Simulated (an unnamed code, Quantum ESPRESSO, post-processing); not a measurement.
# tetragonal PbO, 1 layer in an electric field, part 5 of 6

Wanted: polarisability and gap of tetragonal PbO, 1 layer against a perpendicular field.

Quantum ESPRESSO 7.5; plane-wave DFT, PBE, GBRV ultrasoft pseudopotentials; geometry and cross-check by the unnamed code with PAW datasets.

So far. Step 11 (Self-consistent run: field 0.3 V/Å): The dipole goes from 0.0000 to 0.1320 e Å, 0.4398 e Å per V/Å. Step 12 (Electrostatic potential): The slope in the vacuum is 0.300 eV/Å for an applied 0.30 V/Å, as it should be.

**13. Bands along a path: field 0.3 V/Å**

Input file f3.bands.in:

```
&control
  prefix = 'f3.bands'
  outdir = './out'
  pseudo_dir = './pseudo'
  calculation = 'bands'
  tefield = .true.
  dipfield = .true.
/
&system
  ibrav = 0
  nat = 4
  ntyp = 2
  ecutwfc = 40
  ecutrho = 200
  occupations = 'smearing'
  smearing = 'fd'
  degauss = 0.004
  edir = 3
  emaxpos = 0.97
  eopreg = 0.04
  eamp = 0.00583407
  nbnd = 26
/
&electrons
  conv_thr = 1e-07
  mixing_beta = 0.4
  electron_maxstep = 120
  mixing_mode = 'local-TF'
/
ATOMIC_SPECIES
  Pb  207.2000  pb_pbe_v1.uspp.F.UPF
  O   15.9990  o_pbe_v1.2.uspp.F.UPF
CELL_PARAMETERS angstrom
  4.04953774610446 0.00000000000000 -0.00000000000000
  0.00000000000000 4.04953774610446 0.00000000000000
  -0.00000000000000 0.00000000000000 18.41421356240000
ATOMIC_POSITIONS crystal
  Pb  0.500000000000 0.000000000000 0.435115647547
  O   -0.000000000000 -0.000000000000 0.500000004129
  O   0.500000000000 0.500000000000 0.500000004129
  Pb  -0.000000000000 0.500000000000 0.564884344194
K_POINTS crystal_b
4
  0.0000000000 0.0000000000 0.0000000000 14
  0.5000000000 0.0000000000 0.0000000000 14
  0.5000000000 0.5000000000 0.0000000000 14
  0.0000000000 0.0000000000 0.0000000000 1
```

Command:

```sh
> cp -r out/f3.save out/f3.bands.save
> cp out/f3.xml out/f3.bands.xml
> OMP_NUM_THREADS=1 mpirun -n 4 pw.x -nk 4 -in f3.bands.in > f3.bands.out
```

Numbers of over 12 decimals in the logs are rounded to 6 here.

Log:

```text
[banner, memory and clock lines left out]
Program PWSCF v.7.5 starts
[citation notice left out]

[...]
bravais-lattice index     =            0
     lattice parameter (alat)  =       7.6525  a.u.
     unit-cell volume          =    2037.7959 (a.u.)^3
     number of atoms/cell      =            4
     number of atomic types    =            2
     number of electrons       =        40.00
     number of Kohn-Sham states=           26
     kinetic-energy cutoff     =      40.0000  Ry
     charge density cutoff     =     200.0000  Ry
     Exchange-correlation= SLA  PW   PBE  PBE
                           (   1   4   3   4   0   0   0)

[...]
PseudoPot. # 1 for Pb read from file:
     ./pseudo/pb_pbe_v1.uspp.F.UPF
     Pseudo is Ultrasoft + core correction, Zval = 14.0
     Generated by new atomic code, or converted to UPF format
     Using radial grid of  899 points,  6 beta functions with:
                l(1) =   0
                l(2) =   0
                l(3) =   1
                l(4) =   1
                l(5) =   2
                l(6) =   2
     Q(r) pseudized with  6 coefficients,  rinner =    1.000   1.000   1.000
                                                       1.000   1.000

     PseudoPot. # 2 for O  read from file:
     ./pseudo/o_pbe_v1.2.uspp.F.UPF
     Pseudo is Ultrasoft + core correction, Zval =  6.0
     Generated by new atomic code, or converted to UPF format
     Using radial grid of  737 points,  5 beta functions with:
                l(1) =   0
                l(2) =   0
                l(3) =   1
                l(4) =   1
                l(5) =   2
     Q(r) pseudized with  8 coefficients,  rinner =    0.900   0.900   0.900
                                                       0.900   0.900

     atomic species   valence    mass     pseudopotential
     Pb               14.00   207.20000     Pb( 1.00)
     O                 6.00    15.99900     O ( 1.00)

     No symmetry found

[...]
number of k points=    43  Fermi-Dirac smearing, width (Ry)=  0.0040
[...]
Dense  grid:    97433 G-vectors     FFT dimensions: (  36,  36, 160)

     Smooth grid:    69745 G-vectors     FFT dimensions: (  32,  32, 144)

     Check: negative core charge=   -0.000005

     The potential is recalculated from file :
     ./out/f3.bands.save/charge-density

     negative rho (up, down):  3.521E-02 0.000E+00

     Adding external electric field

     Computed dipole along edir(3) :
        Dipole                0.2493 Ry au,          0.6338 Debye
        Dipole field          0.0015 Ry au,

        E field amplitude [Ha a.u.]:  5.8341E-03
        Potential amp.        0.2871 Ry
        Total length         33.4059 bohr

     Starting wfcs are   26 randomized atomic wfcs

     Band Structure Calculation
     Davidson diagonalization with overlap

     ethr =  2.50E-10,  avg # of iterations = 82.1

     End of band structure calculation

          k = 0.0000 0.0000 0.0000 (  8687 PWs)   bands (ev):

   -18.5888 -18.1985 -16.5952 -16.5952 -16.5547 -16.5403 -16.4921 -16.4181
   -16.4181 -16.3953 -16.3701 -15.0668  -8.2744  -6.1974  -4.5540  -4.5540
    -2.1899  -2.1552  -2.1552  -1.1136   1.1342   1.5830   2.1775   3.6847
     4.4347   4.5432

          k = 0.0357 0.0000 0.0000 (  8699 PWs)   bands (ev):

   -18.5867 -18.1992 -16.5951 -16.5945 -16.5543 -16.5394 -16.4929 -16.4183
   -16.4177 -16.3915 -16.3702 -15.0701  -8.2735  -6.2073  -4.5565  -4.5470
    -2.2454  -2.1635  -2.1186  -1.1142   1.1578   1.6092   2.1918   3.6967
     4.3639   4.5509

[...]
```

Read from the output:

* valence top, on the run's zero: -1.114 eV

Band numbers count within the set of bands kept for display. Electronic bands along the path, in eV, zero at the highest filled level of the SCF mesh; v1 is the highest filled band, c1 the lowest empty one:

```
  point     v4     v3     v2     v1    c1    c2    c3    c4
      Γ  -1.08  -1.04  -1.04   0.00  2.25  2.70  3.29  4.80
halfway  -1.62  -1.42  -1.10  -0.08  3.09  3.66  3.98  4.00
      X  -2.31  -2.28  -0.69  -0.60  3.24  3.51  4.56  5.03
halfway  -1.25  -1.22  -0.85  -0.78  3.30  3.49  4.99  5.37
      M  -1.34  -1.23  -0.44  -0.42  3.18  3.18  5.19  5.19
halfway  -2.13  -1.54  -0.64  -0.25  3.39  3.82  4.36  4.63
      Γ  -1.08  -1.04  -1.04   0.00  2.25  2.70  3.29  4.80
```

Upper empty bands that drop with the field can be states of the vacuum, held by the sawtooth; they depend on the cell's width.

Along this path the valence top lies at Γ and the conduction bottom at Γ.

**14. Density by pp.x**

plot_num = 0 writes the valence density.

Input file f0.rho.in:

```
&inputpp
  prefix = 'f0'
  outdir = './out'
  filplot = 'f0.rho.dat'
  plot_num = 0
/
```

Command:

```sh
> OMP_NUM_THREADS=1 mpirun -n 4 pp.x -in f0.rho.in > f0.rho.out
```

Log:

```text
[banner, memory and clock lines left out]
Program POST-PROC v.7.5 starts

          URL

     ./out/f0.save/

     IMPORTANT: XC functional enforced from input :
     Exchange-correlation= PBE
                           (   1   4   3   4   0   0   0)
     Any further DFT definition will be discarded
     Please, verify this is what you really want

     Check: negative core charge=   -0.000005

     negative rho (up, down):  3.525E-02 0.000E+00

     Adding external electric field

     Computed dipole along edir(3) :
        Dipole                0.0000 Ry au,          0.0000 Debye
        Dipole field          0.0000 Ry au,

        Potential amp.       -0.0000 Ry
        Total length         33.4059 bohr

     Calling punch_plot, plot_num =   0
     Writing data to file  f0.rho.dat
     Message from routine chdens:
     namelist plot not found or invalid, exiting
```

Read from the output:

```
electrons by integration : 40.00 e
```

The valence density, planar mean oscillates, so the rows of the table below give means over windows of 1 Å about each position, cut where the curve ends. Its maxima inside the range that stand out by 2 % of the span (Å: e/Å³): 8.3: 0.642, 9.2: 0.912, 10.1: 0.642. Its minima: 8.6: 0.537, 9.8: 0.537.

Mean over planes. Valence density, planar mean against z; means over each step:

z (Å), valence density, planar mean (e/Å³) and a bar:
```
        4      0.000 
        5      0.001 
        6      0.009 
        7      0.131 #####
        8      0.585 ########################
        9      0.740 ##############################
       10      0.609 #########################
       11      0.336 ##############
       12      0.026 #
       13      0.002 
       14      0.000 
       15      0.000
```

Valence density in the ca plane at fractional y = 0.000, with atoms of Pb and O within 0.2 Å of it. It is the smooth field of the valence electrons, not physical close to the nuclei.

Ten steps, logarithmic in the rise over the least value, from '0' (0.0 e/Å³) to '9' (6.4 e/Å³), each cell a mean:
```
00000000000000000112589741000000000000000000
00000000000000001233455421000000000000000000
00000000000000012467643210000000000000000000
00000000000000013698852100000000000000000000
00000000000000014796962100000000000000000000
00000000000000013588852100000000000000000000
00000000000000002355544210000000000000000000
00000000000000000123477531000000000000000000
00000000000000000013699841000000000000000000
```
Columns run along c (18.4 Å), rows up along a (4.0 Å). Atoms in or near the plane, at fractional coordinates: Pb at (0.44, 0.50), O at (0.50, 0.00).

The density integrates to 40.000 electrons, as the 40 of the input ask.

**15. Density by pp.x**

Input file f2.rho.in:

```
&inputpp
  prefix = 'f2'
  outdir = './out'
  filplot = 'f2.rho.dat'
  plot_num = 0
/
```

Command:

```sh
> OMP_NUM_THREADS=1 mpirun -n 4 pp.x -in f2.rho.in > f2.rho.out
```

**16. Charge moved by a field of 0.2 V/Å**

Read from the output:

| Property | Result |
| --- | --- |
| largest charge moved across a plane | 0.001027 e/Å² |
| dipole step | -0.9695 eV |

The planar mean oscillates, so the rows of the table below give means over windows of 1.15 Å about each position, cut where the curve ends. Its maxima inside the range that stand out by 2 % of the span (Å: e/Å³): 6.7: 5.7e-4, 8.3: 1.6e-4, 9.4: 1.4e-4, 10.5: -8.7e-5. Its minima: 7.8: 7.5e-5, 9.0: -1.5e-4, 10.1: -1.6e-4, 11.7: -5.8e-4.

The planar mean by z; means over each step:

```
z (Å)  planar mean (e/Å³)
 0.57              4.0e-8
 1.72              3.4e-7
 2.88              2.6e-6
 4.02              2.0e-5
 5.17              1.3e-4
 6.33              4.6e-4
 7.47              2.2e-4
 8.62              3.6e-5
 9.77             -3.9e-5
10.92             -2.3e-4
12.07             -4.6e-4
13.22             -1.1e-4
14.37             -1.5e-5
15.52             -1.6e-6
16.67             -1.6e-7
17.82             -1.3e-8
```

Running integral, electrons below z against z:

```
z (Å)  running integral, electrons below z (e/Å²)
  1.0                                      3.8e-8
  1.5                                      1.1e-7
  2.0                                      2.8e-7
  2.5                                      6.9e-7
  3.0                                      1.7e-6
  3.5                                      4.2e-6
  4.0                                      1.0e-5
  4.5                                      2.4e-5
  5.0                                      5.7e-5
  5.5                                      1.3e-4
  6.0                                      2.7e-4
  6.5                                      5.0e-4
  7.0                                      7.7e-4
  7.5                                      9.0e-4
  8.0                                      9.5e-4
  8.5                                     0.00102
  9.0                                      1.0e-3
  9.5                                     0.00102
 10.0                                      9.8e-4
 10.5                                      9.2e-4
 11.0                                      8.5e-4
 11.5                                      6.4e-4
 12.0                                      3.6e-4
 12.5                                      1.7e-4
 13.0                                      7.5e-5
 13.5                                      3.1e-5
 14.0                                      1.2e-5
 14.5                                      4.4e-6
 15.0                                      1.6e-6
 15.5                                      5.9e-7
 16.0                                      2.1e-7
 16.5                                      7.1e-8
```

**17. Polarisability from the dipole between 0 and 0.1 V/A**

Numbers from this step:

```
change of slope in the vacuum : 0.09995 eV/Å
polarisability a cell         : 6.320 Å³
sheet polarisability 4πα/A    : 4.843 Å
```

The change of the potential energy, second field less first by z:

```
z (Å)  change of the potential energy, second field less first (eV)
    0                                                        -0.338
    1                                                        -0.577
    2                                                        -0.477
    3                                                        -0.377
    4                                                        -0.277
    5                                                        -0.179
    6                                                       -0.0904
    7                                                       -0.0332
    8                                                       -0.0122
    9                                                      -0.00211
   10                                                       0.00689
   11                                                        0.0228
   12                                                        0.0627
   13                                                         0.143
   14                                                         0.240
   15                                                         0.339
   16                                                         0.439
   17                                                         0.539
   18                                                         0.384
```

**18. Dipole against field**

Dipole along the normal, dipole moment against applied field:

```
applied field (V/Å)  dipole along the normal, dipole moment (e·Å)
              0.000                                             0
              0.100                                        0.0439
              0.200                                        0.0879
              0.300                                         0.132
```

**19. The same in the unnamed code: field 0.1 V/Å**

As a check, the same structure is run in the unnamed code.

Level of this step: plane-wave DFT, PBE, unnamed-code PAW (unnamed code).

Input file input.yaml:

```yaml
crystal:
  lattice:
    - [4.0495377461, 0.0, 0.0]
    - [0.0, 4.0495377461, 0.0]
    - [0.0, 0.0, 18.4142135624]
  atoms:
    - { symbol: Pb, position: [0.5, 0.0, 0.4351156475] }
    - { symbol: O, position: [0.0, 0.0, 0.5000000041] }
    - { symbol: O, position: [0.5, 0.5, 0.5000000041] }
    - { symbol: Pb, position: [0.0, 0.5, 0.5648843442] }
kpoints:
  mp_grid: { grid: [8, 8, 1] }
hamiltonian:
  xc: pbe
scf:
  occupations: { method: fermi_dirac, width: 0.054 }
  convergence: { dr2_threshold: 1.0e-09 }
efield:
  axis: 3
  dipole_correction: true
  ramp_position: 0.97
  ramp_width: 0.04
  amplitude: 0.1
output:
  write_potential: true
  write_density: true
  volumetric_format: npy
```

Command:

```sh
> dft run input.yaml --threads 4 --pin off --max-ram 8192MiB --backend cpu --events-out ev --progress --plain --runs-dir out
```

Log:

```text
[...]
Crystal: 4 atoms, lattice volume = 301.970 Å³
Basis set: ecut = 420 eV, 5933 PW (Γ)
Bands: 24, of which v1, the nominal top of the filled ones, is band 20 counted from 1 (19 counted from 0)
Symmetry: 8 space group operations
k-points: 15 of 64
[...]
SCF iter   1: F=—  HF=-24952.386549 eV  |F-HF|=—  |Δ(HF+E_count)|=         —  Δρ=7.20e-2  dr2=2.16e1  ethr=3.10e-3  p=0.046 e·Å  D=2.76e-2 V/Å  ΔV_dip=-0.51 eV  dr2_dipole=2.46e-4  V_vac-E_F(+/−)=6.66/5.46 eV  ⟨swp⟩=7.1  Hψ=1946  notcnv=0
[...]
SCF iter  12: F=-24947.093084 eV  HF=-24947.093084 eV  |F-HF|=7.28e-12  |Δ(HF+E_count)|=  4.29e-10  Δρ=1.11e-7  dr2=4.47e-11  ethr=2.50e-12  p=0.044 e·Å  D=2.63e-2 V/Å  ΔV_dip=-0.48 eV  dr2_dipole=2.97e-13  V_vac-E_F(+/−)=3.81/2.59 eV  ⟨swp⟩=4.9  Hψ=1327  notcnv=0
SCF 1 converged in 12 iterations: F = -24947.093084 eV  dr2 = 4.47e-11
[...]
SCF converged after 12 iterations
Free energy (F): -24947.093084 eV
[...]
Internal energy: -24947.093084 eV  (E = F + TS)
E sigma→0 (E₀):  -24947.093084 eV
Fermi energy:    0.080117 eV
Dipole field:    D = 0.026299 V/Å  (p = 0.043887 e·Å, saw-weighted, corrected)
Work function:   not extracted (applied field tilts the vacuum); planar V_es + V_field profile in the machine report
[...]
--- Band table (eV; the first three rows and the last of 15) ---
  k-point 0: bands = [... 16 lower, -2.2743, -2.2394, -2.2394, -1.1904, 1.2425, 1.3825, 3.0306, 3.7009]
  k-point 1: bands = [... 16 lower, -2.5411, -2.3398, -2.1772, -1.2026, 1.5284, 1.6833, 3.1808, 3.6848]
  k-point 2: bands = [... 16 lower, -2.8207, -2.6205, -2.2968, -1.2743, 2.1495, 2.3560, 2.7989, 3.6798]
  k-point 14: bands = [... 16 lower, -2.4884, -2.4512, -1.6282, -1.6238, 1.9806, 1.9806, 3.9948, 3.9948]
```

Run time: 4.8 s. Hardware: 4 threads; peak memory 0.53 GiB; 17 s of CPU time.

This step gave:

```
free energy             : -24947.0931 eV
Fermi energy            : 0.08012 eV
gap by band count       : 2.433 eV
dipole along the normal : 0.04389 e·Å
```

At 0.1 V/Å the unnamed code's dipole is 0.0439 e Å against 0.0439 from pw.x.

**20. The same in the unnamed code: field -0.1 V/Å**

input.yaml is the input of step 19 with these lines changed:

```diff
@@ -22,3 +22,3 @@
   ramp_width: 0.04
-  amplitude: 0.1
+  amplitude: -0.1
 output:
```

Log:

```text
[...]
Crystal: 4 atoms, lattice volume = 301.970 Å³
Basis set: ecut = 420 eV, 5933 PW (Γ)
Bands: 24, of which v1, the nominal top of the filled ones, is band 20 counted from 1 (19 counted from 0)
Symmetry: 8 space group operations
k-points: 15 of 64
[...]
--- Band table (eV; the first three rows and the last of 15) ---
  k-point 0: bands = [... 16 lower, -2.3014, -2.2665, -2.2665, -1.2176, 1.2155, 1.3554, 3.0430, 3.6941]
  k-point 1: bands = [... 16 lower, -2.5682, -2.3669, -2.2043, -1.2297, 1.5015, 1.6563, 3.1918, 3.6603]
  k-point 2: bands = [... 16 lower, -2.8479, -2.6476, -2.3240, -1.3015, 2.1226, 2.3292, 2.7717, 3.6975]
  k-point 14: bands = [... 16 lower, -2.5155, -2.4784, -1.6553, -1.6509, 1.9534, 1.9534, 3.9676, 3.9676]
[key lines of the parts left out:]
SCF converged after 12 iterations
Free energy (F): -24947.093084 eV
Fermi energy:    0.053042 eV
Dipole field:    D = -0.026302 V/Å  (p = -0.043893 e·Å, saw-weighted, corrected)
```

It took 4.3 s on 4 threads; peak memory 0.53 GiB.

Read from the output:

```
Fermi energy            : 0.05304 eV
dipole along the normal : -0.04389 e·Å
```

**21. Dipole against field, the unnamed code**

Dipole along the normal, dipole moment against applied field:

```
applied field (V/Å)  dipole along the normal, dipole moment (e·Å)
            -0.1000                                       -0.0439
             0.0000                                       -3.1e-6
             0.1000                                        0.0439
```

[end of part 5 of 6]

[Logs are printed without paths, hosts, clocks, repeated set-up lines and the standing remarks that a program may print on its own settings, such as how far it seeks lower states.]

[Hosts, paths, dates, database ids (printed as entryN), source tags and the programs' standing remarks are cut or masked in the printed files.]

[Maps of the electrostatic potential energy from the unnamed code leave out the sawtooth potential of an applied field or a dipole correction, so their vacuum need not be flat; planar profiles and work functions include it.]
